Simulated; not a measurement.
# SrHfO3 [001], cubic perovskite: uniaxial strain and lateral response

The c axis is held at a set length while the cell relaxes sideways. How do the lateral strain and the stress follow? The strained cell has c along the load; unstrained it is a = 4.1064 Å, b = 4.1064 Å, c = 4.1064 Å, α = 90.00°, β = 90.00°, γ = 90.00°, with 5 atoms. The symmetry of the cell is held, so distortions that would lower it, which this phase may prefer, aren't tested.

Calculated with an electronic-structure code, PBEsol, PAW files of the set soft_1, cutoff 600 eV, Fermi–Dirac smearing 0.02 eV, k-mesh 7×7×7, no spin polarisation, no spin-orbit coupling.

Relaxed positions at 0 %:

```
atom       x       y       z
  Hf  0.5000  0.5000  0.5000
  Sr  0.0000  0.0000  0.0000
   O  0.5000  0.5000  0.0000
   O  0.5000  0.0000  0.5000
   O  0.0000  0.5000  0.5000
```

```csv
ε_c (%),a (Å),c (Å),ε_a (%),"σ (GPa, tension positive)"
−3,4.1280,3.9832,0.525,−11.92
−1,4.1133,4.0654,0.168,−3.57
0,4.1064,4.1064,0.000,0.01
1,4.0995,4.1475,−0.169,3.23
2,4.0929,4.1886,−0.331,6.12
3,4.0864,4.2296,−0.488,8.71
```

**Question.** Fit both responses and give the free strain and the stress at −2 %, a row left out above.

Least squares with y = y0 + y1 ε + y2 ε² (ε in %) gives ε_a = −0.002 + (−0.1688) ε + (0.0022) ε² and σ = 0.00 + (3.432) ε + (−0.179) ε² GPa. The linear terms put the ratio of free to applied strain at −0.169 and the Young modulus at 343 GPa.

At −2 % the free strain comes out as 0.345 %. The run itself gives 0.344 %, so the estimate misses by 0.001 %, a rounding's worth.

The stress comes out as −7.58 GPa. The run itself gives −7.54 GPa, so the estimate misses by 0.04 GPa; the fitted rows themselves lie up to 0.04 GPa off the law.

Along a cube axis ν = C12/(C11 + C12) and Y = (C11 − C12)(C11 + 2C12)/(C11 + C12), so C11 = Y(1 − ν)/[(1 + ν)(1 − 2ν)] = 368 GPa and C12 = 75 GPa.

The negative ε² term means that the crystal stiffens in compression and softens in tension.

Wall times in the study that this comes from, which may hold more runs than are used here (PBEsol, SrHfO3, 5 atoms, k-mesh 7×7×7, cutoff 600 eV), all on 4 threads of Arm Neoverse N1, shared host:

| run | runs | wall time |
| --- | --- | --- |
| cell relaxation | 1 | 9.4 s |
| cell relaxation and bands | 7 | 17 to 27 s each |

[Logs are printed without paths, hosts, clocks, repeated set-up lines and the standing remarks that a program may print on its own settings, such as how far it seeks lower states.]
